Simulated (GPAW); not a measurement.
Computed results, one entry a study.

Ballistic transport through an Al chain with one Cu atom in line, from relaxation to T(E). The cell holds 15 atoms: 14 Al and 1 Cu. Its edges and angles: a = 9.000 Å, b = 9.000 Å, c = 35.848 Å, α = 90.0°, β = 90.0°, γ = 90.0°. Regions: left lead, 7 atoms (7 Al); channel, 1 atom (1 Cu); right lead, 7 atoms (7 Al). Vacuum lies along a and b. The structure is stacked along c, and the current runs across the ab planes. The calculation used GPAW LCAO, PAW setups; Landauer transmission from Green's functions with principal layers (ASE), zero bias (and 2 further levels or steps) in GPAW 26.7.0, with DZP basis, PBE, grid spacing 0.2 Å, smearing width 0.1 eV, energies (-2, 2, 0.025) eV, broadening 0.0001 eV, 1×1×2 SCF mesh, 12 k-points along the leads, period 9.6 Å, temperature 300 K, bias (0.1, 0.2, 0.5, 1, 1.5, 2) V in one of its runs. The conductance is 0.719 G₀. The transmission at the Fermi level, mean of the spins is 0.731, the thermopower is -9.95 μV/K and the open channels of the lead there are 2. It took 7 runs, 11 min in all on 1 thread of Intel Xeon Platinum 8375C at 2.90GHz (Ice Lake), shared host (the runs of this entry). In the dzp basis the junction conducts 0.719 G₀ at 300 K, with T = 0.731 a spin at the Fermi level; the sz basis reaches that conductance within 10 %. Relaxation moved atoms by up to 0.043 Å and took the conductance from 0.621 to 0.719 G₀, as a ratio a larger change than the step from dzp to the minimal basis. The leads kept an estimated spacing and the cell its length, so the junction may be under some tension or compression. The geometry comes from the orbital basis, which tends to overbind, and kept the symmetry of the start, so a structure of lower symmetry may lie lower. The run had no spin polarisation, so a magnetic state, which chains and small molecules with open shells often have, wasn't tested. The currents use the zero-bias T(E) throughout, which holds only while the bias is small against the distance to the nearest feature.

[Hosts, paths, dates, database ids (printed as entryN), source tags and the programs' standing remarks are cut or masked in the printed files.]
